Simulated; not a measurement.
# Simulated STM of Cu(110)-(2x1)-O added row

What would an STM show on Cu(110)-(2x1)-O added row at several biases?

Program: an electronic-structure code. Level of theory: plane-wave DFT, PBE-D3(BJ), built-in PAW, in the first sound run; inputs show where later runs differ. Results are calculated unless marked as measured.

## 1. Starting point

The cell holds 10 atoms: 9 Cu and 1 O. Cell: a = 3.610 Å, b = 5.105 Å, c = 22.205 Å, α = 90.0°, β = 90.0°, γ = 90.0°. Vacuum lies along c.

Coordinates:

```cif
data_structure
_symmetry_space_group_name_H-M 'P 1'
_symmetry_Int_Tables_number 1
_cell_length_a 3.6100
_cell_length_b 5.1053
_cell_length_c 22.2053
_cell_angle_alpha 90.000
_cell_angle_beta 90.000
_cell_angle_gamma 90.000
_cell_volume 409.25
loop_
_atom_site_label
_atom_site_type_symbol
_atom_site_fract_x
_atom_site_fract_y
_atom_site_fract_z
_atom_site_occupancy
Cu1 Cu 0.00000 0.00000 0.38279 1
Cu2 Cu 0.00000 0.50000 0.38279 1
Cu3 Cu 0.50000 0.25000 0.44027 1
Cu4 Cu 0.50000 0.75000 0.44027 1
Cu5 Cu 0.00000 0.00000 0.49775 1
Cu6 Cu 0.00000 0.50000 0.49775 1
Cu7 Cu 0.50000 0.25000 0.55523 1
Cu8 Cu 0.50000 0.75000 0.55523 1
Cu9 Cu 0.00000 0.00000 0.61271 1
O10 O 0.50000 0.00000 0.61721 1
```

## 2. Relaxing the slab

The structure is relaxed first, because levels and dipoles at a surface follow the positions of the outer atoms.

input.yaml reads:

```yaml
crystal:
  lattice:
    - [3.61, 0.0, 0.0]
    - [0.0, 5.1053109602, 0.0]
    - [0.0, 0.0, 22.2053109602]
  atoms:
    - { symbol: Cu, position: [0.0, 0.0, 0.3827913068] }
    - { symbol: Cu, position: [0.0, 0.5, 0.3827913068] }
    - { symbol: Cu, position: [0.5, 0.25, 0.4402697966] }
    - { symbol: Cu, position: [0.5, 0.75, 0.4402697966] }
    - { symbol: Cu, position: [0.0, 0.0, 0.4977482864] }
    - { symbol: Cu, position: [0.0, 0.5, 0.4977482864] }
    - { symbol: Cu, position: [0.5, 0.25, 0.5552267763] }
    - { symbol: Cu, position: [0.5, 0.75, 0.5552267763] }
    - { symbol: Cu, position: [0.0, 0.0, 0.6127052661] }
    - { symbol: O, position: [0.5, 0.0, 0.6172086932] }
kpoints:
  mp_grid: { grid: [8, 6, 1] }
hamiltonian:
  xc: pbe
  dispersion: d3bj
scf:
  occupations: { method: fermi_dirac, width: 0.1 }
  convergence: { dr2_threshold: 1.0e-08 }
efield:
  axis: 3
  dipole_correction: true
  ramp_position: 0.97
  ramp_width: 0.06
relax:
  f_tol: 0.015
  max_steps: 90
  constraints: [{ sites: [0, 1, 2, 3] }]
output:
  write_potential: true
  write_density: true
  volumetric_format: npy
```

Launch:

```
$ dft run input.yaml --threads 4 --pin off --max-ram 6144MiB --backend cpu --events-out ev --progress --plain --runs-dir out
```

Numbers of over 12 decimals in the logs are rounded to 6 here.

Log:

```text
Engine: dft, x86_64-unknown-linux-gnu
Pseudopotentials: kind: paw
Pseudopotential: Cu, paw, valence charge 19, recommended cutoff 420 eV (normal), Cu.paw
Pseudopotential: O, paw, valence charge 6, recommended cutoff 420 eV (normal), O.paw
Functional definition: PBE
  parameter kappa = 0.804
  parameter beta = 0.066725
  exchange = pbe_x(kappa = kappa, mu = beta*pi^2/3)
  correlation = pbe_c(beta = beta)
Crystal: 10 atoms, lattice volume = 409.248 Å³
Basis set: ecut = 420 eV, 7979 PW (Γ), exchange–correlation on 50×72×300 points (8 copies of the dense FFT grid, shifted against one another)
Bands: 107, of which v1, the nominal top of the filled ones, is band 89 counted from 1 (88 counted from 0)
Symmetry: 4 space group operations
Space group: Pmm2 (ITA 25), of the structure as read, at distance tolerance 7.4e-5 Å
k-points: 20 of 48
Non-local potential: Cu, projectors of the file, l = 0: 3, l = 1: 2, l = 2: 3, l = 3: 1
Non-local potential: O, projectors of the file, l = 0: 2, l = 1: 2, l = 2: 1
PAW form: soft (Blöchl's): semilocal exchange-correlation on the pseudo side does not see the compensation charge
PAW one-centre angular grid: Cu, 590 points (default); XC on 64 Gauss nodes
PAW one-centre angular grid: O, 110 points (default); XC on 64 Gauss nodes
Initial density: superposition of atomic densities (neutral atoms: chi_scale 0, normalization atom), corrected by the library's trained network
Initial wavefunctions: pseudopotential atomic-orbital guess
Functional: x = pbe(κ = 0.804, μ = 0.219515), c = pbe(β = 0.066725)
SCF iter   1: F=—  HF=-60193.009240 eV  |F-HF|=—  |Δ(HF+E_count)|=         —  Δρ=4.41e-3  dr2=3.49e-1  ethr=1.77e-3  p=-0.025 e·Å  D=-1.09e-2 V/Å  ΔV_dip=0.24 eV  dr2_dipole=1.10e-1  V_vac-E_F(+/−)=4.38/4.14 eV  ⟨swp⟩=7.8  Hψ=9755  notcnv=0  defer=64
efield: sawtooth ramp at fractional position 0.9700 (set: `efield.ramp_position`, or a place that a band, a saddle search or an elastic batch's reference lends), width 0.0600; the density the first Hamiltonian is built on has a dipole p = -0.025 e·Å; the dipole correction subtracts the counter field D = -1.09e-2 V/Å, which shifts the + side's vacuum level by +0.24 eV against the − side's; the planar-averaged density in the ramp window peaks in size at 6.9e-6 e/Å³
preconditioner: auto → LDOS  [metal: Δε(μ)=0.058 eV  Ē_g=8.212 eV  σ=0.100 eV  W_gap=0.14  n_scr=96 (ndim 8)  ℏωp=18.8 eV  f_vac=0.667  D(μ)=2.95/eV (n_scr^D=8)  β→1.0]
SCF iter   2: F=—  HF=-60193.019161 eV  |F-HF|=—  |Δ(HF+E_count)|=   9.92e-3  Δρ=7.26e-3  dr2=1.45e-1  ethr=1.97e-4  p=0.005 e·Å  D=2.28e-3 V/Å  ΔV_dip=-0.05 eV  dr2_dipole=1.46e-3  V_vac-E_F(+/−)=4.29/4.34 eV  ⟨swp⟩=2.5  Hψ=3586  notcnv=0  defer=160
SCF iter   3: F=—  HF=-60192.995568 eV  |F-HF|=—  |Δ(HF+E_count)|=   2.36e-2  Δρ=9.80e-4  dr2=4.69e-3  ethr=8.21e-5  p=0.005 e·Å  D=2.22e-3 V/Å  ΔV_dip=-0.05 eV  dr2_dipole=3.46e-6  V_vac-E_F(+/−)=4.30/4.35 eV  ⟨swp⟩=2.0  Hψ=3071  notcnv=0  defer=160
SCF iter   4: F=—  HF=-60192.996289 eV  |F-HF|=—  |Δ(HF+E_count)|=   7.21e-4  Δρ=7.33e-4  dr2=1.84e-3  ethr=2.65e-6  p=0.007 e·Å  D=3.08e-3 V/Å  ΔV_dip=-0.07 eV  dr2_dipole=1.75e-4  V_vac-E_F(+/−)=4.27/4.34 eV  ⟨swp⟩=2.0  Hψ=3138  notcnv=0  defer=160
SCF iter   5: F=—  HF=-60192.996423 eV  |F-HF|=—  |Δ(HF+E_count)|=   1.34e-4  Δρ=4.12e-4  dr2=4.70e-4  ethr=1.04e-6  p=0.008 e·Å  D=3.66e-3 V/Å  ΔV_dip=-0.08 eV  dr2_dipole=6.21e-6  V_vac-E_F(+/−)=4.27/4.35 eV  ⟨swp⟩=2.0  Hψ=2926  notcnv=0  defer=160
SCF iter   6: F=—  HF=-60192.996484 eV  |F-HF|=—  |Δ(HF+E_count)|=   6.03e-5  Δρ=9.82e-5  dr2=4.21e-5  ethr=2.65e-7  p=0.009 e·Å  D=3.93e-3 V/Å  ΔV_dip=-0.09 eV  dr2_dipole=7.19e-7  V_vac-E_F(+/−)=4.27/4.36 eV  ⟨swp⟩=2.0  Hψ=2906  notcnv=0  defer=160
SCF iter   7: F=—  HF=-60192.996434 eV  |F-HF|=—  |Δ(HF+E_count)|=   5.02e-5  Δρ=6.33e-5  dr2=1.45e-5  ethr=2.38e-8  p=0.009 e·Å  D=4.16e-3 V/Å  ΔV_dip=-0.09 eV  dr2_dipole=9.56e-7  V_vac-E_F(+/−)=4.27/4.36 eV  ⟨swp⟩=2.2  Hψ=3085  notcnv=0  defer=160
SCF iter   8: F=—  HF=-60192.996270 eV  |F-HF|=—  |Δ(HF+E_count)|=   1.63e-4  Δρ=2.18e-5  dr2=2.41e-6  ethr=8.20e-9  p=0.010 e·Å  D=4.26e-3 V/Å  ΔV_dip=-0.09 eV  dr2_dipole=3.79e-10  V_vac-E_F(+/−)=4.27/4.36 eV  ⟨swp⟩=2.0  Hψ=3051  notcnv=0  defer=157
SCF iter   9: F=—  HF=-60192.996271 eV  |F-HF|=—  |Δ(HF+E_count)|=   6.40e-7  Δρ=8.78e-6  dr2=3.09e-7  ethr=1.36e-9  p=0.010 e·Å  D=4.33e-3 V/Å  ΔV_dip=-0.10 eV  dr2_dipole=1.27e-8  V_vac-E_F(+/−)=4.27/4.37 eV  ⟨swp⟩=2.1  Hψ=2855  notcnv=0  defer=157
SCF iter  10: F=—  HF=-60192.996272 eV  |F-HF|=—  |Δ(HF+E_count)|=   1.33e-6  Δρ=6.98e-6  dr2=1.30e-7  ethr=1.75e-10  p=0.010 e·Å  D=4.37e-3 V/Å  ΔV_dip=-0.10 eV  dr2_dipole=3.51e-10  V_vac-E_F(+/−)=4.27/4.37 eV  ⟨swp⟩=2.1  Hψ=3067  notcnv=0  defer=157
SCF iter  11: F=—  HF=-60192.996273 eV  |F-HF|=—  |Δ(HF+E_count)|=   2.24e-7  Δρ=3.61e-6  dr2=4.75e-8  ethr=7.33e-11  p=0.010 e·Å  D=4.37e-3 V/Å  ΔV_dip=-0.10 eV  dr2_dipole=6.55e-9  V_vac-E_F(+/−)=4.27/4.37 eV  ⟨swp⟩=2.0  Hψ=2932  notcnv=0  defer=157
SCF iter  12: F=-60192.996273 eV  HF=-60192.996273 eV  |F-HF|=5.52e-8  |Δ(HF+E_count)|=   5.46e-8  Δρ=1.08e-6  dr2=5.44e-9  ethr=5.65e-12  p=0.010 e·Å  D=4.38e-3 V/Å  ΔV_dip=-0.10 eV  dr2_dipole=8.46e-10  V_vac-E_F(+/−)=4.27/4.37 eV  ⟨swp⟩=7.2  Hψ=14130  notcnv=0
SCF 1 converged in 12 iterations: F = -60192.996273 eV  dr2 = 5.44e-9
  greatest PAW one-centre occupation: 1.000 electrons in one spin orbital (limit 2), on the Cu atom at site 1 (counted from 0), in its partial waves of l = 0
relax step   1: F+E_penalty+E_count = -60192.99627272 eV  Δ(F+E_penalty+E_count) = +0.000e0 eV  max|allowed force component| = 1.943e0 eV/Å  Δτ_max = 0.0000 Å  (12 SCF iters, accepted)
Initial density: handed on by an earlier stage of this run
Initial wavefunctions: those handed on with the density
iter 1 solved again at ethr=7.49e-6 eV; its pass at ethr=3.10e-3 eV (dr2=1.33e-2 eV) is discarded
SCF iter   1: F=—  HF=-60193.103867 eV  |F-HF|=—  |Δ(HF+E_count)|=         —  Δρ=1.64e-3  dr2=1.33e-2  ethr=7.49e-6  p=0.010 e·Å  D=4.38e-3 V/Å  ΔV_dip=-0.10 eV  dr2_dipole=3.44e-3  V_vac-E_F(+/−)=4.28/4.38 eV  ⟨swp⟩=2.0  Hψ=6578  notcnv=0  defer=161
[...]
SCF 3 converged in 11 iterations: F = -60193.208539 eV  dr2 = 4.47e-9
relax step   3: F+E_penalty+E_count = -60193.20853884 eV  Δ(F+E_penalty+E_count) = -1.073e-1 eV  max|allowed force component| = 3.711e-1 eV/Å  Δτ_max = 0.0600 Å  (11 SCF iters, accepted)
[...]
relax step   4: F+E_penalty+E_count = -60193.21970990 eV  Δ(F+E_penalty+E_count) = -1.117e-2 eV  max|allowed force component| = 3.796e-2 eV/Å  Δτ_max = 0.0590 Å  (11 SCF iters, accepted)
[...]
relax step   5: F+E_penalty+E_count = -60193.21975301 eV  Δ(F+E_penalty+E_count) = -4.311e-5 eV  max|allowed force component| = 1.839e-2 eV/Å  Δτ_max = 0.0139 Å  (10 SCF iters, accepted)
SCF iter   1: F=—  HF=-60193.220571 eV  |F-HF|=—  |Δ(HF+E_count)|=         —  Δρ=6.47e-4  dr2=7.41e-4  ethr=4.20e-6  p=-0.042 e·Å  D=-1.86e-2 V/Å  ΔV_dip=0.41 eV  dr2_dipole=9.35e-8  V_vac-E_F(+/−)=4.76/4.35 eV  ⟨swp⟩=3.1  Hψ=4644  notcnv=0  defer=156
efield: sawtooth ramp at fractional position 0.9700 (set: `efield.ramp_position`, or a place that a band, a saddle search or an elastic batch's reference lends), width 0.0600; the density the first Hamiltonian is built on has a dipole p = -0.042 e·Å; the dipole correction subtracts the counter field D = -1.86e-2 V/Å, which shifts the + side's vacuum level by +0.41 eV against the − side's; the planar-averaged density in the ramp window peaks in size at 2.5e-6 e/Å³
preconditioner: auto → LDOS  [metal: Δε(μ)=0.029 eV  Ē_g=8.233 eV  σ=0.100 eV  W_gap=0.07  n_scr=96 (ndim 8)  ℏωp=18.8 eV  f_vac=0.665  D(μ)=3.04/eV (n_scr^D=8)  β→1.0]
SCF iter   2: F=—  HF=-60193.220326 eV  |F-HF|=—  |Δ(HF+E_count)|=   2.45e-4  Δρ=2.75e-4  dr2=2.49e-4  ethr=4.18e-7  p=-0.041 e·Å  D=-1.81e-2 V/Å  ΔV_dip=0.40 eV  dr2_dipole=1.91e-5  V_vac-E_F(+/−)=4.75/4.35 eV  ⟨swp⟩=2.0  Hψ=4279  notcnv=0  defer=158
SCF iter   3: F=—  HF=-60193.220326 eV  |F-HF|=—  |Δ(HF+E_count)|=   3.90e-7  Δρ=3.49e-4  dr2=3.14e-4  ethr=1.41e-7  p=-0.042 e·Å  D=-1.86e-2 V/Å  ΔV_dip=0.41 eV  dr2_dipole=8.83e-6  V_vac-E_F(+/−)=4.76/4.35 eV  ⟨swp⟩=2.2  Hψ=3794  notcnv=0  defer=158
SCF iter   4: F=—  HF=-60193.220284 eV  |F-HF|=—  |Δ(HF+E_count)|=   4.20e-5  Δρ=1.10e-4  dr2=3.36e-5  ethr=1.41e-7  p=-0.042 e·Å  D=-1.85e-2 V/Å  ΔV_dip=0.41 eV  dr2_dipole=1.06e-6  V_vac-E_F(+/−)=4.76/4.35 eV  ⟨swp⟩=2.0  Hψ=2921  notcnv=0  defer=158
SCF iter   5: F=—  HF=-60193.220164 eV  |F-HF|=—  |Δ(HF+E_count)|=   1.20e-4  Δρ=6.96e-5  dr2=1.15e-5  ethr=1.90e-8  p=-0.042 e·Å  D=-1.84e-2 V/Å  ΔV_dip=0.41 eV  dr2_dipole=6.19e-9  V_vac-E_F(+/−)=4.76/4.35 eV  ⟨swp⟩=2.2  Hψ=3629  notcnv=0  defer=158
SCF iter   6: F=—  HF=-60193.219986 eV  |F-HF|=—  |Δ(HF+E_count)|=   1.78e-4  Δρ=1.05e-5  dr2=2.86e-7  ethr=6.48e-9  p=-0.042 e·Å  D=-1.84e-2 V/Å  ΔV_dip=0.41 eV  dr2_dipole=1.09e-8  V_vac-E_F(+/−)=4.76/4.35 eV  ⟨swp⟩=2.0  Hψ=2935  notcnv=0  defer=158
SCF iter   7: F=—  HF=-60193.219987 eV  |F-HF|=—  |Δ(HF+E_count)|=   1.17e-6  Δρ=4.05e-6  dr2=3.66e-8  ethr=1.62e-10  p=-0.042 e·Å  D=-1.84e-2 V/Å  ΔV_dip=0.41 eV  dr2_dipole=4.15e-11  V_vac-E_F(+/−)=4.76/4.35 eV  ⟨swp⟩=2.8  Hψ=4417  notcnv=0  defer=158
SCF iter   8: F=—  HF=-60193.219988 eV  |F-HF|=—  |Δ(HF+E_count)|=   8.55e-7  Δρ=2.63e-6  dr2=1.84e-8  ethr=5.65e-12  p=-0.042 e·Å  D=-1.84e-2 V/Å  ΔV_dip=0.41 eV  dr2_dipole=6.09e-10  V_vac-E_F(+/−)=4.76/4.35 eV  ⟨swp⟩=9.3  Hψ=14484  notcnv=0
SCF iter   9: F=-60193.219988 eV  HF=-60193.219988 eV  |F-HF|=3.06e-8  |Δ(HF+E_count)|=   2.17e-7  Δρ=1.23e-6  dr2=5.24e-9  ethr=5.65e-12  p=-0.042 e·Å  D=-1.84e-2 V/Å  ΔV_dip=0.41 eV  dr2_dipole=3.06e-10  V_vac-E_F(+/−)=4.76/4.35 eV  ⟨swp⟩=8.3  Hψ=13018  notcnv=0
SCF 6 converged in 9 iterations: F = -60193.219988 eV  dr2 = 5.24e-9
relax step   6: F+E_penalty+E_count = -60193.21998822 eV  Δ(F+E_penalty+E_count) = -2.352e-4 eV  max|allowed force component| = 1.271e-3 eV/Å  Δτ_max = 0.0109 Å  (9 SCF iters, accepted)
NSCF: frozen V_eff on 20 k-points
the band table was solved once a step of the walk had ended and its energy, with any forces and stress, was formed, with the checks that follow a solve (11913 applications of the Hamiltonian). They found nothing against the state; the energy, forces and stress were not computed again (output.eigenvalues in the input reference)
WARN: The output density's exchange-correlation potential varies sharply where the density is thin. Do not read a vacuum level from v_tot or v_xc, or from such a field of the output density. On a cell that repeats whose density bears no net charge and no dipole along the vacuum's axis use v_es (v_loc + v_h of the components); under efield.dipole_correction with no amplitude use v_es + v_field, which holds any externa [...]
SCF converged after 9 iterations
Free energy (F): -60193.219988 eV
Harris-Foulkes:  -60193.219988 eV  (|F-HF|=3.06e-8)
Internal energy: -60193.120057 eV  (E = F + TS)
E sigma→0 (E₀):  -60193.170023 eV
Entropy (-TS):   -0.099931 eV (-9.993 meV/atom)
Fermi energy:    1.246986 eV
Dipole field:    D = -0.018410 V/Å  (p = -0.041637 e·Å, saw-weighted, corrected)
Work function:   Φ+ = 4.7596 eV   Φ− = 4.3508 eV
Levels:          The Fermi level and band energies are counted from a zero that moves with the ramp; work functions are not
--- Per-component energies (eV) ---
  E_band       = -5907.905242
  E_kinetic    = 2868.816156
  E_local      = -340004.014802  (includes V_loc(G=0)·N_el)
  E_nonlocal   = 3579.279867
  E_hartree    = 166453.423287
  E_xc         = -871.123447
  E_vxc        = -1122.357463  (∫ρ·V_xc dr)
  E_paw        = -15142.214929  (= ΣΔE_a)
  E_vpaw       = -4135.713504  (= ΣTr[D̂ρ^β])
  E_aug_tail   = 0.004786  (compensation charges beyond the density's cutoff)
  E_efield     = 0.000383  (sawtooth field / dipole correction)
  E_vefield    = -0.779331  (∫n·V_field dr)
  E_ewald      = 122926.061264
  E_disp       = -3.352623  (pairwise vdW)
  E_smearing   = -0.099931  (= −TS)
  E_closure    = 0.000000  (closes the sum)
  Σ components = -60193.219988   (vs F -60193.219988, Δ=0.00e0)
--- Forces (eV/Å), atoms counted from 1 ---
  atom   1  Cu     0.00000000     0.00000000     0.41797719
  atom   2  Cu     0.00000000     0.00000000     0.35020074
  atom   3  Cu     0.00000000     0.07867271    -0.38578827
  atom   4  Cu     0.00000000    -0.07867271    -0.38578827
  atom   5  Cu     0.00000000     0.00000000     0.00048926
  atom   6  Cu     0.00000000     0.00000000     0.00127066
  atom   7  Cu     0.00000000    -0.00104412     0.00061141
  atom   8  Cu     0.00000000     0.00104412     0.00061141
  atom   9  Cu     0.00000000     0.00000000     0.00024251
  atom  10  O      0.00000000     0.00000000     0.00012439
  max |Σ_I F_I| component: 4.90e-5 eV/Å
--- Band table (eV; the first three rows and the last of 20) ---
  k-point 0: bands = [... 85 lower, -0.0863, 0.0107, 1.0790, 1.2655, 1.6260, 2.5789, 2.9919, 3.4583, ... 14 higher]
  k-point 1: bands = [... 85 lower, -0.0977, -0.0319, 0.2952, 1.1281, 1.7701, 3.0926, 3.5129, 3.8117, ... 14 higher]
  k-point 2: bands = [... 85 lower, -0.2132, -0.0859, 0.0317, 0.7451, 1.9809, 3.2802, 4.0297, 5.0201, ... 14 higher]
  k-point 19: bands = [... 85 lower, 0.2617, 0.4581, 0.5108, 0.8428, 1.7629, 2.1989, 2.2745, 2.7473, ... 14 higher]
--- Relaxed structure (6 steps of the walk, 6 accepted, 0 SCFs on fresh bases) ---
  F+E_penalty+E_count = -60193.21998822 eV   max|allowed force component| = 1.271e-3 eV/Å
  atoms:
    - { symbol: Cu, position: [0.0, 0.0, 0.382791] }
    - { symbol: Cu, position: [0.0, 0.5, 0.382791] }
    - { symbol: Cu, position: [0.5, 0.25, 0.4402697966] }
    - { symbol: Cu, position: [0.5, 0.75, 0.4402697966] }
    - { symbol: Cu, position: [0.0, 0.0, 0.496222] }
    - { symbol: Cu, position: [0.0, 0.5, 0.498133] }
    - { symbol: Cu, position: [0.5, 0.256537, 0.552888] }
    - { symbol: Cu, position: [0.5, 0.743463, 0.552888] }
    - { symbol: Cu, position: [0.0, 0.0, 0.614292] }
    - { symbol: O, position: [0.5, 0.0, 0.623564] }
```

It took 1.9 min on 4 threads of Intel Xeon 6975P-C (Granite Rapids), shared host; peak memory 1.5 GiB; 7.3 min of CPU time.

This run has no spin polarisation although its electron count is odd.

Relaxation path:

```tsv
step	energy less that of the first step (eV)	largest force component (eV/Å)
1	0.0000	1.9426
2	-0.1050	1.3583
3	-0.2123	0.3711
4	-0.2234	0.0380
5	-0.2235	0.0184
6	-0.2237	0.0013
```

Forces are held to the 4 operations that the run works with; a distortion that breaks them can't arise in this run.

The atoms that moved most (Å):

```tsv
atom	dx	dy	dz	length
O10	0.000	0.000	0.141	0.141
Cu7	0.000	0.033	-0.052	0.062
Cu8	0.000	-0.033	-0.052	0.062
Cu9	0.000	0.000	0.035	0.035
Cu5	0.000	0.000	-0.034	0.034
Cu6	0.000	0.000	0.009	0.009
```

Final coordinates:

```cif
data_structure
_symmetry_space_group_name_H-M 'P 1'
_symmetry_Int_Tables_number 1
_cell_length_a 3.6100
_cell_length_b 5.1053
_cell_length_c 22.2053
_cell_angle_alpha 90.000
_cell_angle_beta 90.000
_cell_angle_gamma 90.000
_cell_volume 409.25
loop_
_atom_site_label
_atom_site_type_symbol
_atom_site_fract_x
_atom_site_fract_y
_atom_site_fract_z
_atom_site_occupancy
Cu1 Cu 0.00000 0.00000 0.38279 1
Cu2 Cu 0.00000 0.50000 0.38279 1
Cu3 Cu 0.50000 0.25000 0.44027 1
Cu4 Cu 0.50000 0.75000 0.44027 1
Cu5 Cu 0.00000 0.00000 0.49622 1
Cu6 Cu 0.00000 0.50000 0.49813 1
Cu7 Cu 0.50000 0.25654 0.55289 1
Cu8 Cu 0.50000 0.74346 0.55289 1
Cu9 Cu 0.00000 0.00000 0.61429 1
O10 O 0.50000 0.00000 0.62356 1
```

This step gave:

| Property | Result |
| --- | --- |
| energy at zero smearing | -60193.1700 eV |
| work function, upper face | 4.760 eV |
| work function, lower face | 4.351 eV |
| dipole along the normal | -0.04164 e·Å |
| step between the vacuum levels | 0.4088 eV |

The relaxation took 6 steps and lowered the energy by 0.22 eV; the largest force on the free atoms ends at 0.0013 eV/Å.

The work function of the upper face is 4.76 eV.

(Part 1 of 3 ends here.)

[Logs are printed without paths, hosts, clocks, repeated set-up lines and the standing remarks that a program may print on its own settings, such as how far it seeks lower states.]

[Hosts, paths, dates, database ids (printed as entryN), source tags and the programs' standing remarks are cut or masked in the printed files.]
